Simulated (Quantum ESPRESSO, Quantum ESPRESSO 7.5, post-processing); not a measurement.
# 1T-ZrS2, 1 layer: k-mesh convergence

Aim: how far one choice must go before the vacuum level and the energy of 1T-ZrS2, 1 layer stand still, and what it costs.

Main program and level: Quantum ESPRESSO 7.5; plane-wave DFT, PBE, GBRV ultrasoft pseudopotentials.

Most raw output is cut from this account.

**1. Starting point**

The cell holds 3 atoms: 2 S and 1 Zr. Cell: a = 3.680 Å, b = 3.680 Å, c = 20.151 Å, α = 90.0°, β = 90.0°, γ = 120.0°. It derives from ZrS2. Vacuum lies along c.

**2. Self-consistent run: 20×20×1 points**

The first run is the reference of the series.

File c0.in:

```
&control
  prefix = 'c0'
  outdir = './out'
  pseudo_dir = './pseudo'
  calculation = 'scf'
  tprnfor = .true.
/
&system
  ibrav = 0
  nat = 3
  ntyp = 2
  ecutwfc = 40
  ecutrho = 200
  occupations = 'smearing'
  smearing = 'fd'
  degauss = 0.004
  assume_isolated = 'esm'
  esm_bc = 'bc1'
/
&electrons
  conv_thr = 1e-07
  mixing_beta = 0.4
  electron_maxstep = 120
  mixing_mode = 'local-TF'
/
ATOMIC_SPECIES
  S   32.0600  s_pbe_v1.4.uspp.F.UPF
  Zr  91.2240  zr_pbe_v1.uspp.F.UPF
CELL_PARAMETERS angstrom
  3.68000000000000 0.00000000000000 0.00000000000000
  -1.84000000000000 3.18697348592673 0.00000000000000
  0.00000000000000 0.00000000000000 20.15080413016529
ATOMIC_POSITIONS crystal
  S   0.666666666667 0.333333333333 -0.078180605345
  Zr  0.000000000000 0.000000000000 0.000000000000
  S   0.333333333333 0.666666666667 0.078180605345
K_POINTS automatic
  20 20 1 0 0 0
```

The run is started by

```sh
$ OMP_NUM_THREADS=1 mpirun -n 4 pw.x -nk 4 -in c0.in > c0.out
```

Wall time 57 s (4 MPI ranks of Intel Xeon 6975P-C (Granite Rapids), shared host); peak memory 0.65 GiB.

This step gave:

```
free energy                                                    : -2009.3096 eV
Fermi energy                                                   : -6.004 eV
valence top, on the run's zero                                 : -6.381 eV
conduction bottom, on the run's zero                           : -5.571 eV
gap by band count                                              : 0.8100 eV
vacuum line at the lower end of the cell, over the valence top : 6.381 eV
vacuum line at the upper end of the cell, over the valence top : 6.381 eV
```

Electrostatic potential energy of an electron; zero at the highest filled level of the SCF mesh. Table of potential energy, planar mean by z:

z (Å), potential energy, planar mean (eV) and a bar from the least value:
```
    -10.0        6.4 ##############################
     -9.5        6.4 ##############################
     -9.0        6.4 ##############################
     -8.5        6.4 ##############################
     -8.0        6.4 ##############################
     -7.5        6.4 ##############################
     -7.0        6.4 ##############################
     -6.5        6.4 ##############################
     -6.0        6.4 ##############################
     -5.5        6.4 ##############################
     -5.0        6.4 ##############################
     -4.5        6.4 ##############################
     -4.0        6.4 ##############################
     -3.5        6.3 ##############################
     -3.0        6.0 ##############################
     -2.5        4.3 ############################
     -2.0       -2.7 ####################
     -1.5       -8.3 #############
     -1.0       -4.2 ##################
     -0.5      -10.1 ###########
      0.0      -20.0 
      0.5      -10.1 ###########
      1.0       -4.2 ##################
      1.5       -8.3 #############
      2.0       -2.7 ####################
      2.5        4.3 ############################
      3.0        6.0 ##############################
      3.5        6.3 ##############################
      4.0        6.4 ##############################
      4.5        6.4 ##############################
      5.0        6.4 ##############################
      5.5        6.4 ##############################
      6.0        6.4 ##############################
      6.5        6.4 ##############################
      7.0        6.4 ##############################
      7.5        6.4 ##############################
      8.0        6.4 ##############################
      8.5        6.4 ##############################
      9.0        6.4 ##############################
      9.5        6.4 ##############################
```

The program's own clock; routines nest. Time by routine:

```csv
routine,wall time (s),calls
PWSCF,55.92,1
electrons,52.93,1
c_bands,33.53,29
cegterg,28.12,319
h_psi,22.09,1905
vloc_psi,18.46,1905
fftw,17.98,36932
sum_band,7.98,29
mix_rho,6.65,29
newd,3.49,30
ffts,2.89,3503
calbec,2.43,2268
init_run,2.32,1
h_psi:calbec,1.93,1905
```

The vacuum levels are read from the outermost 0.7 Å of the cell on either side.

The run needed 29 iterations to bring the estimated error under 1e-07 Ry; the largest force on any atom, held or free, is 1.28 eV/Å.

Inside the slab this potential holds the local part of the pseudopotentials, which can be repulsive at the nuclei; only its value in the vacuum has a meaning of its own.

**3. SCF with pw.x: 15×15×1 points**

c1.in, as its differences from the input of step 2:

```diff
@@ -1,3 +1,3 @@
 &control
-  prefix = 'c0'
+  prefix = 'c1'
   outdir = './out'
@@ -37,2 +37,2 @@
 K_POINTS automatic
-  20 20 1 0 0 0
+  15 15 1 0 0 0
```

The run is started by

```sh
$ OMP_NUM_THREADS=1 mpirun -n 4 pw.x -nk 4 -in c1.in > c1.out
```

The job ended after 39 s (4 MPI ranks; peak memory 0.63 GiB).

This step gave:

| Property | Result |
| --- | --- |
| Fermi energy | -6.000 eV |
| valence top, on the run's zero | -6.378 eV |
| conduction bottom, on the run's zero | -5.559 eV |
| gap by band count | 0.8188 eV |
| vacuum line at the lower end of the cell, over the valence top | 6.378 eV |
| vacuum line at the upper end of the cell, over the valence top | 6.378 eV |

The program's own clock; routines nest. Time by routine:

```csv
routine,wall time (s),calls
PWSCF,37.78,1
electrons,35.04,1
c_bands,17.64,28
cegterg,14.09,196
h_psi,11.47,955
fftw,9.73,19688
vloc_psi,9.64,955
mix_rho,6.42,28
sum_band,6.36,28
newd,3.37,29
ffts,2.83,3378
init_run,2.33,1
calbec,1.29,1179
v_of_rho,1.24,29
```

Counted from each run's own zero (the valence top), the vacuum level differs from the first run's by -3 meV.

**4. Self-consistent run: 10×10×1 points**

c2.in, as its differences from the input of step 3:

```diff
@@ -1,3 +1,3 @@
 &control
-  prefix = 'c1'
+  prefix = 'c2'
   outdir = './out'
@@ -37,2 +37,2 @@
 K_POINTS automatic
-  15 15 1 0 0 0
+  10 10 1 0 0 0
```

The run is started by

```sh
$ OMP_NUM_THREADS=1 mpirun -n 4 pw.x -nk 4 -in c2.in > c2.out
```

The job ended after 29 s (4 MPI ranks; peak memory 0.56 GiB).

Numbers from this step:

| Item | Value |
| --- | --- |
| free energy | -2009.3091 eV |
| Fermi energy | -5.996 eV |
| valence top, on the run's zero | -6.380 eV |
| conduction bottom, on the run's zero | -5.571 eV |
| gap by band count | 0.8094 eV |
| vacuum line at the lower end of the cell, over the valence top | 6.380 eV |
| vacuum line at the upper end of the cell, over the valence top | 6.380 eV |

The program's own clock; routines nest. Time by routine:

```csv
routine,wall time (s),calls
PWSCF,28.51,1
electrons,25.99,1
c_bands,10.35,27
cegterg,8.08,108
h_psi,6.77,528
mix_rho,5.96,27
fftw,5.93,11202
vloc_psi,5.84,528
sum_band,5.09,27
newd,3.44,28
ffts,2.84,3253
init_run,2.18,1
v_of_rho,1.16,28
hinit0,1.02,1
```

Counted from each run's own zero (the valence top), the vacuum level differs from the first run's by -0 meV.

**5. SCF with pw.x: 8×8×1 points**

c3.in, as its differences from the input of step 4:

```diff
@@ -1,3 +1,3 @@
 &control
-  prefix = 'c2'
+  prefix = 'c3'
   outdir = './out'
@@ -37,2 +37,2 @@
 K_POINTS automatic
-  10 10 1 0 0 0
+  8 8 1 0 0 0
```

The run is started by

```sh
$ OMP_NUM_THREADS=1 mpirun -n 4 pw.x -nk 4 -in c3.in > c3.out
```

Elapsed: 31 s, on 4 MPI ranks; peak memory 0.46 GiB.

Numbers from this step:

```
free energy                          : -2009.3074 eV
Fermi energy                         : -5.992 eV
conduction bottom, on the run's zero : -5.572 eV
gap by band count                    : 0.8077 eV
```

The program's own clock; routines nest. Time by routine:

```csv
routine,wall time (s),calls
PWSCF,30.69,1
electrons,28.06,1
c_bands,10.33,28
cegterg,8.38,84
mix_rho,7.06,28
h_psi,6.88,529
vloc_psi,5.9,529
fftw,5.88,9894
sum_band,5.5,28
newd,3.77,29
ffts,3.45,3378
init_run,2.24,1
v_of_rho,1.42,29
hinit0,1.03,1
```

Counted from each run's own zero (the valence top), the vacuum level differs from the first run's by -1 meV.

**6. Self-consistent run: 5×5×1 points**

c4.in, as its differences from the input of step 5:

```diff
@@ -1,3 +1,3 @@
 &control
-  prefix = 'c3'
+  prefix = 'c4'
   outdir = './out'
@@ -37,2 +37,2 @@
 K_POINTS automatic
-  8 8 1 0 0 0
+  5 5 1 0 0 0
```

The run is started by

```sh
$ OMP_NUM_THREADS=1 mpirun -n 4 pw.x -nk 2 -in c4.in > c4.out
```

It took 23 s on 4 MPI ranks; peak memory 0.53 GiB; 92 s of CPU time.

Read from the output:

```
free energy                                                    : -2009.2799 eV
Fermi energy                                                   : -5.963 eV
valence top, on the run's zero                                 : -6.369 eV
conduction bottom, on the run's zero                           : -5.498 eV
gap by band count                                              : 0.8710 eV
vacuum line at the lower end of the cell, over the valence top : 6.369 eV
vacuum line at the upper end of the cell, over the valence top : 6.369 eV
```

The program's own clock; routines nest. Time by routine:

```csv
routine,wall time (s),calls
PWSCF,22.57,1
electrons,21.25,1
c_bands,6.04,36
sum_band,5.77,36
cegterg,4.98,108
newd,4.34,37
mix_rho,4.26,36
h_psi,4.12,504
fftw,4.01,10818
vloc_psi,3.66,504
ffts,2.41,4378
init_run,0.98,1
v_of_rho,0.91,37
fft,0.47,490
```

Counted from each run's own zero (the valence top), the vacuum level differs from the first run's by -12 meV.

**7. Self-consistent run: 4×4×1 points**

c5.in, as its differences from the input of step 6:

```diff
@@ -1,3 +1,3 @@
 &control
-  prefix = 'c4'
+  prefix = 'c5'
   outdir = './out'
@@ -37,2 +37,2 @@
 K_POINTS automatic
-  5 5 1 0 0 0
+  4 4 1 0 0 0
```

The run is started by

```sh
$ OMP_NUM_THREADS=1 mpirun -n 4 pw.x -nk 1 -in c5.in > c5.out
```

Wall time 17 s (4 MPI ranks); peak memory 0.36 GiB.

Read from the output:

- free energy: -2009.2344 eV
- energy at zero smearing: -2009.2343 eV
- Fermi energy: -5.985 eV
- valence top, on the run's zero: -6.360 eV
- conduction bottom, on the run's zero: -5.588 eV
- gap by band count: 0.7714 eV
- vacuum line at the lower end of the cell, over the valence top: 6.360 eV
- vacuum line at the upper end of the cell, over the valence top: 6.360 eV

The program's own clock; routines nest. Time by routine:

```csv
routine,wall time (s),calls
PWSCF,16.05,1
electrons,14.79,1
sum_band,4.84,30
c_bands,3.89,30
newd,3.62,31
cegterg,3.62,120
h_psi,2.96,601
fftw,2.94,12588
vloc_psi,2.65,601
mix_rho,2.1,30
ffts,1.32,3622
init_run,0.94,1
v_of_rho,0.43,31
hinit0,0.39,1
```

Counted from each run's own zero (the valence top), the vacuum level differs from the first run's by -21 meV.

**8. The series side by side**

All levels:

```csv
level,vacuum level over the valence top (eV),its change from the first (meV),energy from the first (meV an atom),SCF iterations,wall time (s),peak memory (GiB),CPU time (s)
20×20×1 points,6.381,0,0,29,56.77,0.65,225.6
15×15×1 points,6.378,-2.82,0.004218,28,38.55,0.63,153
10×10×1 points,6.38,-0.4433,0.1492,27,29.25,0.56,116
8×8×1 points,6.38,-0.7633,0.7145,28,31.45,0.46,124.7
5×5×1 points,6.369,-11.54,9.89,36,23.34,0.53,92.26
4×4×1 points,6.36,-21,25.1,30,16.8,0.36,66.15
```

**9. Summary of results**

| Quantity | Value |
| --- | --- |
| vacuum level over the valence top, 20×20×1 points | 6.381 eV |
| cheapest step of the main series that, with all steps before it, keeps the vacuum level within 20 meV of the first | 5×5×1 points: -12 meV, 92 s of CPU time against 3.8 min |
| setting with the largest shift of the level | 4×4×1 points: -21 meV |

In words: The cheapest step of the main series that, with all steps before it, keeps the vacuum level within 20 meV of the first is 5×5×1 points: -12 meV, 92 s of CPU time against 3.8 min. Over the series the energy moves by up to 25.1 meV an atom and the vacuum level by up to 21 meV. The error doesn't fall steadily with the mesh. The zero is the highest filled level on the mesh, so the level hangs on whether a mesh holds the k-point of the valence top. The times come from a shared host and are rough. Peak memory is sampled during the run and can miss the peak. The geometry is as built, not relaxed.

[Logs are printed without paths, hosts, clocks, repeated set-up lines and the standing remarks that a program may print on its own settings, such as how far it seeks lower states.]

[Hosts, paths, dates, database ids (printed as entryN), source tags and the programs' standing remarks are cut or masked in the printed files.]

[Maps of the electrostatic potential energy from the unnamed code leave out the sawtooth potential of an applied field or a dipole correction, so their vacuum need not be flat; planar profiles and work functions include it.]
